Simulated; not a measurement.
## The 1T-PdTe2 bilayer (AA) between two gates

Aim: screening and gap of the neutral 1T-PdTe2 bilayer (AA) between oppositely charged gates.

Main program and level: unnamed code; plane-wave DFT, PBE-D3(BJ), built-in PAW, in the first sound run; inputs show where later runs differ.

## Step 1: The starting structure

The cell holds 6 atoms: 4 Te and 2 Pd. Its edges and angles: a = 4.030 Å, b = 4.030 Å, c = 47.782 Å, α = 90.0°, β = 90.0°, γ = 120.0°. Regions: layer 1: 1T-PdTe2, 3 atoms (2 Te and 1 Pd); layer 2: 1T-PdTe2, 3 atoms (2 Te and 1 Pd). Vacuum lies along c.

## Step 2: Relaxing the slab

The starting cell is a guess, so the in-plane lattice and the atoms are relaxed first, with the slab cut off from its images along the normal.

Input file input.yaml:

```yaml
crystal:
  lattice:
    - [4.03, 0.0, 0.0]
    - [-2.015, 3.4900823773, 0.0]
    - [0.0, 0.0, 47.7819959333]
  atoms:
    - { symbol: Te, position: [0.6666666667, 0.3333333333, 0.4122891816] }
    - { symbol: Pd, position: [0.0, 0.0, 0.4388786733] }
    - { symbol: Te, position: [0.3333333333, 0.6666666667, 0.465468165] }
    - { symbol: Te, position: [0.6666666667, 0.3333333333, 0.534531835] }
    - { symbol: Pd, position: [0.0, 0.0, 0.5611213267] }
    - { symbol: Te, position: [0.3333333333, 0.6666666667, 0.5877108184] }
  periodic: [true, true, false]
kpoints:
  mp_grid: { grid: [12, 12, 1] }
hamiltonian:
  xc: pbe
  dispersion: d3bj
scf:
  occupations: { method: fermi_dirac, width: 0.05 }
  convergence: { dr2_threshold: 1.0e-09 }
relax:
  f_tol: 0.004
  max_steps: 90
  cell: {}
output:
  write_potential: true
  write_density: true
  volumetric_format: npy
```

Command:

```console
$ dft run input.yaml --threads 4 --pin off --max-ram 16384MiB --backend cpu --events-out ev --progress --plain --runs-dir out
```

Numbers of over 12 decimals in the logs are rounded to 6 here.

The log of the run:

```text
Warning: relax.cell: scf.convergence.dr2_threshold = 1e-9 eV is looser than the 1.77568497074e-10 eV advised for a relaxation that steers and ends on the stress (1e-10 eV for each atom of the cell: 6, times the square of relax.cell.stress_2d_tol = 0.05 N/m over 18.4 Å (the atoms' height at the walk's start and 5 Å past either face), 2.720e-2 GPa, over a crystal's default 0.05). What an SCF threshold leaves in a stress goes as its square root, and in the free energy as the threshold itself, and one threshold admits the most on a small cell: [figures from the program's tests cut] Set scf.convergence.dr2_threshold to 1.77568497074e-10 eV or tighter. [rest of the remark cut]
Engine: dft, aarch64-unknown-linux-gnu
Pseudopotentials: kind: paw
Pseudopotential: Te, paw, valence charge 16, recommended cutoff 420 eV (normal), Te.paw
Pseudopotential: Pd, paw, valence charge 18, recommended cutoff 420 eV (normal), Pd.paw
Functional definition: PBE
  parameter kappa = 0.804
  parameter beta = 0.066725
  exchange = pbe_x(kappa = kappa, mu = beta*pi^2/3)
  correlation = pbe_c(beta = beta)
Crystal: 6 atoms, lattice volume = 672.055 Å³
Basis set: ecut = 420 eV, 13215 PW (Γ), exchange–correlation on 54×54×640 points (8 copies of the dense FFT grid, shifted against one another)
Bands: 60, of which v1, the nominal top of the filled ones, is band 50 counted from 1 (49 counted from 0)
Symmetry: 12 space group operations
Space group: P-3m1 (ITA 164), of the structure as read, at distance tolerance 8.8e-5 Å
k-points: 19 of 144
Non-local potential: Te, projectors of the file, l = 0: 2, l = 1: 2, l = 2: 2, l = 3: 2
Non-local potential: Pd, projectors of the file, l = 0: 2, l = 1: 2, l = 2: 2, l = 3: 1
PAW form: soft (Blöchl's): semilocal exchange-correlation on the pseudo side does not see the compensation charge
PAW one-centre angular grid: Te, 590 points (default); XC on 64 Gauss nodes
PAW one-centre angular grid: Pd, 590 points (default); XC on 64 Gauss nodes
Initial density: superposition of atomic densities (neutral atoms: chi_scale 0, normalization atom), corrected by the library's trained network
Initial wavefunctions: pseudopotential atomic-orbital guess
Functional: x = pbe(κ = 0.804, μ = 0.219515), c = pbe(β = 0.066725)
SCF iter   1: F=—  HF=-41869.247438 eV  |F-HF|=—  |Δ(HF+E_count)|=         —  Δρ=1.29e-3  dr2=1.66e-2  ethr=1.77e-3  ⟨swp⟩=18.6  Hψ=7918  notcnv=0  defer=15
preconditioner: auto → LDOS  [metal: Δε(μ)=0.083 eV  Ē_g=8.470 eV  σ=0.050 eV  W_gap=0.35  n_scr=108 (ndim 8)  ℏωp=9.5 eV  f_vac=0.744  D(μ)=2.32/eV (n_scr^D=12)  β→1.0]
SCF iter   2: F=—  HF=-41869.242368 eV  |F-HF|=—  |Δ(HF+E_count)|=   5.07e-3  Δρ=1.06e-3  dr2=1.11e-2  ethr=1.66e-5  ⟨swp⟩=4.1  Hψ=3101  notcnv=0  defer=39
SCF iter   3: F=—  HF=-41869.241476 eV  |F-HF|=—  |Δ(HF+E_count)|=   8.92e-4  Δρ=1.19e-4  dr2=9.17e-5  ethr=1.11e-5  ⟨swp⟩=3.8  Hψ=2475  notcnv=0  defer=39
SCF iter   4: F=—  HF=-41869.241565 eV  |F-HF|=—  |Δ(HF+E_count)|=   8.93e-5  Δρ=3.38e-5  dr2=1.19e-5  ethr=9.17e-8  ⟨swp⟩=3.3  Hψ=2591  notcnv=0  defer=39
SCF iter   5: F=—  HF=-41869.241552 eV  |F-HF|=—  |Δ(HF+E_count)|=   1.40e-5  Δρ=1.15e-5  dr2=1.32e-6  ethr=1.19e-8  ⟨swp⟩=3.2  Hψ=2471  notcnv=0  defer=39
SCF iter   6: F=—  HF=-41869.241648 eV  |F-HF|=—  |Δ(HF+E_count)|=   9.62e-5  Δρ=2.85e-6  dr2=9.61e-8  ethr=1.32e-9  ⟨swp⟩=2.8  Hψ=2244  notcnv=0  defer=39
SCF iter   7: F=—  HF=-41869.241648 eV  |F-HF|=—  |Δ(HF+E_count)|=   3.73e-7  Δρ=8.49e-7  dr2=1.02e-8  ethr=9.61e-11  ⟨swp⟩=3.0  Hψ=1989  notcnv=0  defer=39
SCF iter   8: F=—  HF=-41869.241648 eV  |F-HF|=—  |Δ(HF+E_count)|=   3.41e-8  Δρ=3.15e-7  dr2=1.09e-9  ethr=1.02e-11  ⟨swp⟩=3.7  Hψ=2540  notcnv=0  defer=39
SCF iter   9: F=-41869.241648 eV  HF=-41869.241648 eV  |F-HF|=2.20e-9  |Δ(HF+E_count)|=  1.02e-10  Δρ=8.80e-8  dr2=8.53e-11  ethr=1.00e-12  ⟨swp⟩=11.2  Hψ=7720  notcnv=0
SCF 1 converged in 9 iterations: F = -41869.241648 eV  dr2 = 8.53e-11
  greatest PAW one-centre occupation: 0.999 electrons in one spin orbital (limit 2), on the Pd atom at site 4 (counted from 0), in its partial waves of l = 0
relax step   1: F+E_penalty+E_count = -41869.24164813 eV  Δ(F+E_penalty+E_count) = +0.000e0 eV  max|allowed force component| = 1.140e0 eV/Å  Δτ_max = 0.0000 Å  P = +3.142 N/m  Ω = 672.055 Å³  fix = [c, alpha, beta]  reactions: c +0.000 N/m  (9 SCF iters, accepted)
Crystal: 6 atoms, lattice volume = 672.916 Å³
Initial density: handed on by an earlier stage of this run
Initial wavefunctions: those handed on with the density
iter 1 solved again at ethr=9.40e-5 eV; its pass at ethr=3.10e-3 eV (dr2=9.40e-2 eV) is discarded
SCF iter   1: F=—  HF=-41869.491103 eV  |F-HF|=—  |Δ(HF+E_count)|=         —  Δρ=4.81e-3  dr2=9.61e-2  ethr=9.40e-5  ⟨swp⟩=4.4  Hψ=6810  notcnv=0
preconditioner: auto → LDOS  [metal: Δε(μ)=0.058 eV  Ē_g=8.129 eV  σ=0.050 eV  W_gap=0.27  n_scr=108 (ndim 8)  ℏωp=9.5 eV  f_vac=0.738  D(μ)=3.29/eV (n_scr^D=14)  β→1.0]
SCF iter   2: F=—  HF=-41869.494914 eV  |F-HF|=—  |Δ(HF+E_count)|=   3.81e-3  Δρ=2.33e-3  dr2=7.65e-2  ethr=9.40e-5  ⟨swp⟩=4.1  Hψ=2970  notcnv=0
SCF iter   3: F=—  HF=-41869.480342 eV  |F-HF|=—  |Δ(HF+E_count)|=   1.46e-2  Δρ=5.35e-4  dr2=3.53e-3  ethr=7.65e-5  ⟨swp⟩=4.4  Hψ=2798  notcnv=0
SCF iter   4: F=—  HF=-41869.479903 eV  |F-HF|=—  |Δ(HF+E_count)|=   4.39e-4  Δρ=1.22e-4  dr2=9.01e-5  ethr=3.53e-6  ⟨swp⟩=3.7  Hψ=2591  notcnv=0  defer=2
SCF iter   5: F=—  HF=-41869.480000 eV  |F-HF|=—  |Δ(HF+E_count)|=   9.70e-5  Δρ=3.93e-5  dr2=1.49e-5  ethr=9.01e-8  ⟨swp⟩=3.1  Hψ=2526  notcnv=0  defer=4
SCF iter   6: F=—  HF=-41869.480007 eV  |F-HF|=—  |Δ(HF+E_count)|=   7.17e-6  Δρ=1.41e-5  dr2=2.01e-6  ethr=1.49e-8  ⟨swp⟩=3.0  Hψ=2358  notcnv=0  defer=4
SCF iter   7: F=—  HF=-41869.480088 eV  |F-HF|=—  |Δ(HF+E_count)|=   8.02e-5  Δρ=4.58e-6  dr2=1.88e-7  ethr=2.01e-9  ⟨swp⟩=3.8  Hψ=2588  notcnv=0  defer=5
SCF iter   8: F=—  HF=-41869.480088 eV  |F-HF|=—  |Δ(HF+E_count)|=   1.59e-7  Δρ=1.25e-6  dr2=1.20e-8  ethr=1.88e-10  ⟨swp⟩=3.5  Hψ=2403  notcnv=0  defer=6
SCF iter   9: F=-41869.480088 eV  HF=-41869.480088 eV  |F-HF|=3.00e-8  |Δ(HF+E_count)|=   3.85e-7  Δρ=3.49e-7  dr2=8.20e-10  ethr=1.00e-12  ⟨swp⟩=9.3  Hψ=8915  notcnv=0
SCF 2 converged in 9 iterations: F = -41869.480088 eV  dr2 = 8.20e-10
relax step   2: F+E_penalty+E_count = -41869.48008794 eV  Δ(F+E_penalty+E_count) = -2.384e-1 eV  max|allowed force component| = 4.911e-1 eV/Å  Δτ_max = 0.1948 Å  P = -4.351 N/m  Ω = 672.916 Å³  energy of the carried Pulay correction = -4.724e-5 eV  fix = [c, alpha, beta]  reactions: c -0.000 N/m  (9 SCF iters, accepted)
[...]
relax step   6: F+E_penalty+E_count = -41869.73067491 eV  Δ(F+E_penalty+E_count) = -6.672e-3 eV  max|allowed force component| = 2.512e-2 eV/Å  Δτ_max = 0.0520 Å  P = +0.200 N/m  Ω = 658.338 Å³  energy of the carried Pulay correction = +7.612e-4 eV  fix = [c, alpha, beta]  reactions: c +0.000 N/m  (9 SCF iters, accepted)
[...]
relax step   7: F+E_penalty+E_count = -41869.73127898 eV  Δ(F+E_penalty+E_count) = -6.041e-4 eV  max|allowed force component| = 1.407e-2 eV/Å  Δτ_max = 0.0112 Å  P = +0.110 N/m  Ω = 660.461 Å³  energy of the carried Pulay correction = +6.424e-4 eV  fix = [c, alpha, beta]  reactions: c +0.000 N/m  (7 SCF iters, accepted)
[...]
relax step   8: F+E_penalty+E_count = -41869.73142162 eV  Δ(F+E_penalty+E_count) = -1.426e-4 eV  max|allowed force component| = 3.550e-3 eV/Å  Δτ_max = 0.0126 Å  P = +0.005 N/m  Ω = 662.778 Å³  energy of the carried Pulay correction = +5.132e-4 eV  fix = [c, alpha, beta]  reactions: c +0.000 N/m  (7 SCF iters, accepted)
Initial wavefunctions: pseudopotential atomic-orbital guess (no wavefunctions were taken with the density)
iter 1 solved again at ethr=2.43e-6 eV; its pass at ethr=3.10e-3 eV (dr2=2.43e-3 eV) is discarded
SCF iter   1: F=—  HF=-41869.730830 eV  |F-HF|=—  |Δ(HF+E_count)|=         —  Δρ=1.15e-5  dr2=2.33e-7  ethr=2.43e-6  ⟨swp⟩=5.0  Hψ=11298  notcnv=0
eigensolver tolerance schedule: the retry pair's looser diagonalisation over-reported the residual by 10406.24 of it (diagonalisation noise at an unbounded share of the residual, at the tolerance the schedule requests for it); recorded, not acted on — ethr = c·dr2/N_el stays at c = 1.0e-1
preconditioner: auto → LDOS  [metal: Δε(μ)=0.019 eV  Ē_g=8.420 eV  σ=0.050 eV  W_gap=0.10  n_scr=108 (ndim 8)  ℏωp=9.6 eV  f_vac=0.753  D(μ)=3.28/eV (n_scr^D=14)  β→1.0]
SCF iter   2: F=—  HF=-41869.730894 eV  |F-HF|=—  |Δ(HF+E_count)|=   6.41e-5  Δρ=8.41e-6  dr2=3.33e-7  ethr=2.33e-10  ⟨swp⟩=5.8  Hψ=4040  notcnv=0
SCF iter   3: F=—  HF=-41869.730894 eV  |F-HF|=—  |Δ(HF+E_count)|=   4.14e-8  Δρ=2.00e-6  dr2=2.83e-8  ethr=2.33e-10  ⟨swp⟩=2.5  Hψ=2149  notcnv=0
SCF iter   4: F=—  HF=-41869.730894 eV  |F-HF|=—  |Δ(HF+E_count)|=   8.52e-8  Δρ=3.68e-7  dr2=1.89e-9  ethr=2.83e-11  ⟨swp⟩=3.7  Hψ=2517  notcnv=0
iter 5 met the thresholds in force, and the SCF goes on: an eigenvalue changes by 3.45 meV, over its tolerance of 1.10 meV (output.eigenvalues, Limitations)
SCF iter   5: F=-41869.730894 eV  HF=-41869.730894 eV  |F-HF|=2.20e-9  |Δ(HF+E_count)|=   1.07e-9  Δρ=2.59e-7  dr2=6.03e-10  ethr=1.00e-12  ⟨swp⟩=21.2  Hψ=9636  notcnv=0
iter 6 met the thresholds in force, and the SCF goes on: an eigenvalue changes by 1.78 meV, over its tolerance of 1.01 meV (output.eigenvalues, Limitations)
SCF iter   6: F=-41869.730894 eV  HF=-41869.730894 eV  |F-HF|=6.33e-10  |Δ(HF+E_count)|=   1.84e-9  Δρ=7.64e-8  dr2=3.54e-11  ethr=1.00e-12  ⟨swp⟩=8.4  Hψ=7266  notcnv=0
Mixer restart at iter 6: flushing history
SCF iter   7: F=-41869.730894 eV  HF=-41869.730894 eV  |F-HF|=9.09e-10  |Δ(HF+E_count)|=   1.22e-9  Δρ=2.48e-7  dr2=1.09e-9  ethr=1.00e-12  ⟨swp⟩=2.0  Hψ=1404  notcnv=0  κ⁻¹=1.0e0(r=1)
SCF iter   8: F=-41869.730894 eV  HF=-41869.730894 eV  |F-HF|=1.67e-10  |Δ(HF+E_count)|=  2.18e-11  Δρ=7.78e-8  dr2=2.73e-10  ethr=1.00e-12  ⟨swp⟩=9.4  Hψ=7009  notcnv=0
SCF 9 converged in 8 iterations: F = -41869.730894 eV  dr2 = 2.73e-10
relax step   9: F+E_penalty+E_count = -41869.73089447 eV  Δ(F+E_penalty+E_count) = +5.271e-4 eV  max|allowed force component| = 3.530e-3 eV/Å  Δτ_max = 0.0000 Å  P = +0.007 N/m  Ω = 662.778 Å³  fix = [c, alpha, beta]  reactions: c +0.000 N/m  stress off target by 7.03e-3 N/m on what of the cell is left free  SCF on the basis re-selected at this cell (its energy is not comparable with the rows above)  (8 SCF iters)
basis re-selected at this cell: Δ(F+E_penalty+E_count) = +5.271e-4 eV, ΔP = +0.002 N/m vs the last step (what re-selecting the basis moved, of the pressure what is left beyond the Pulay correction that the steps carried, after the strain that the cell walked since its last selection, with what the two solves' SCF thresholds leave and, on support functions, any second-order correction that the steps lacked; it is no m [...]
WARN: The output density's exchange-correlation potential varies sharply where the density is thin. Do not read a vacuum level from v_tot or v_xc, or from such a field of the output density. On a cell that repeats whose density bears no net charge and no dipole along the vacuum's axis use v_es (v_loc + v_h of the components); under efield.dipole_correction with no amplitude use v_es + v_field, which holds any externa [...]
SCF converged after 8 iterations
an eigenvalue changed by more than its tolerance at an iteration that met the thresholds in force, so the SCF went on 2 times, its first undamped step at iteration 6: the last check found none over its tolerance
Free energy (F): -41869.730894 eV
Harris-Foulkes:  -41869.730894 eV  (|F-HF|=1.67e-10)
Internal energy: -41869.704563 eV  (E = F + TS)
E sigma→0 (E₀):  -41869.717729 eV
Entropy (-TS):   -0.026332 eV (-4.389 meV/atom)
Fermi energy:    -4.654376 eV
--- Per-component energies (eV) ---
  E_band       = -3117.234666
  E_kinetic    = 1750.726186
  E_local      = -575643.410465  (includes V_loc(G=0)·N_el)
  E_nonlocal   = -808.588426
  E_hartree    = 287302.032423
  E_xc         = -835.621947
  E_vxc        = -841.368370  (∫ρ·V_xc dr)
  E_paw        = -26149.767133  (= ΣΔE_a)
  E_vpaw       = -2178.651565  (= ΣTr[D̂ρ^β])
  E_aug_tail   = -0.000353  (compensation charges beyond the density's cutoff)
  E_ewald      = 272517.504552
  E_disp       = -2.579398  (pairwise vdW)
  E_smearing   = -0.026332  (= −TS)
  E_closure    = -0.000000  (closes the sum)
  Σ components = -41869.730894   (vs F -41869.730894, Δ=0.00e0)
--- Forces (eV/Å), atoms counted from 1 ---
  atom   1  Te    -0.00000000    -0.00000000     0.00062592
  atom   2  Pd     0.00000000    -0.00000000    -0.00353015
  atom   3  Te    -0.00000000    -0.00000000     0.00322518
  atom   4  Te     0.00000000     0.00000000    -0.00322518
  atom   5  Pd    -0.00000000     0.00000000     0.00353015
  atom   6  Te    -0.00000000     0.00000000    -0.00062592
  max |Σ_I F_I| component: 1.30e-18 eV/Å
--- 2D stress c σ (N/m, compression-positive) ---
        0.007031       0.000000       0.000000
        0.000000       0.007031       0.000000
        0.000000       0.000000       0.000000
  P = ½ c Tr σ = 0.0070 N/m
--- Band table (eV; the first three rows and the last of 19) ---
  k-point 0: bands = [... 46 lower, -5.2033, -4.6270, -4.6270, -3.7997, -3.3817, -3.3817, -2.8135, -2.8135, ... 6 higher]
  k-point 1: bands = [... 46 lower, -5.3166, -4.9717, -4.6958, -3.9664, -3.4744, -3.3859, -3.2161, -2.8338, ... 6 higher]
  k-point 2: bands = [... 46 lower, -5.6280, -5.2239, -4.9453, -4.8781, -4.0105, -3.6417, -3.0786, -2.8565, ... 6 higher]
  k-point 18: bands = [... 46 lower, -7.0705, -6.6590, -6.4239, -6.4239, -4.6505, -4.6505, -3.0441, -3.0441, ... 6 higher]
  the weakly bound empty levels are not read free of the cell's end (no_gap_told)
--- Relaxed structure (8 steps of the walk, 7 accepted, 1 SCFs on fresh bases) ---
  F+E_penalty+E_count = -41869.73089447 eV   max|allowed force component| = 3.530e-3 eV/Å   (the final SCF, on the basis selected at the relaxed cell)
  cell:  # Å, volume = 662.7775 Å³
    - [4.002086, 0, 0]
    - [-2.001043, 3.465908, 0]
    - [0, 0, 47.7819959333]
  atoms:
    - { symbol: Te, position: [0.666667, 0.333333, 0.417017] }
    - { symbol: Pd, position: [6.753813475128836e-18, 0, 0.446575] }
    - { symbol: Te, position: [0.333333, 0.666667, 0.475188] }
    - { symbol: Te, position: [0.666667, 0.333333, 0.524812] }
    - { symbol: Pd, position: [-6.753813475128836e-18, 0, 0.553425] }
    - { symbol: Te, position: [0.333333, 0.666667, 0.582983] }
```

Run time: 2 min. Hardware: 4 threads of Arm Neoverse V1, shared host; peak memory 1.5 GiB.

The steps of the relaxation:

```csv
step,energy less that of the first step (eV),largest force component (eV/Å),volume (Å³)
1,0.0000,1.1398,672.06
2,-0.2384,0.4911,672.92
3,-0.4462,0.1710,658.45
4,-0.4450,0.4858,652.99
5,-0.4824,0.0740,656.89
6,-0.4890,0.0251,658.34
7,-0.4896,0.0141,660.46
8,-0.4898,0.0036,662.78
9*,-0.4892,0.0035,662.78
```

Relaxation steps marked * repeat the geometry before them on a plane-wave basis chosen anew for their cell, so energy and pressure can jump there. Relaxation step 4 was tried and not accepted.

Forces are held to the 12 operations that the run works with; a distortion that breaks them can't arise in this run.

```csv
cell as run,before,after,change
a (Å),4.030,4.002,-0.7 %
b (Å),4.030,4.002,-0.7 %
```

The atoms that moved most (Å, along periodic axes as changes of fractional coordinates times the final cell, across vacuum about the mean position):

```csv
atom,dx,dy,dz,length
Te4,0.000,0.000,-0.464,0.464
Te3,0.000,0.000,0.464,0.464
Pd5,0.000,0.000,-0.368,0.368
Pd2,0.000,0.000,0.368,0.368
Te6,0.000,0.000,-0.226,0.226
Te1,0.000,0.000,0.226,0.226
```

Final coordinates:

```xyz
6
Lattice="4.0021 0.0000 0.0000 -2.0010 3.4659 0.0000 0.0000 0.0000 47.7820" Properties=species:S:1:pos:R:3
Te    2.0010    1.1553   19.9259
Pd    0.0000    0.0000   21.3382
Te    0.0000    2.3106   22.7054
Te    2.0010    1.1553   25.0766
Pd    0.0000    0.0000   26.4438
Te    0.0000    2.3106   27.8561
```

Numbers from this step:

```
energy at zero smearing : -41869.7177 eV
```

The lattice constant a goes from 4.030 to 4.002 Å.

(Part 1 of 3 ends here.)

[Logs are printed without paths, hosts, clocks, repeated set-up lines and the standing remarks that a program may print on its own settings, such as how far it seeks lower states.]

[Hosts, paths, dates, database ids (printed as entryN), source tags and the programs' standing remarks are cut or masked in the printed files.]

[Maps of the electrostatic potential energy from the program leave out the sawtooth potential of an applied field or a dipole correction, so their vacuum need not be flat; planar profiles and work functions include it.]
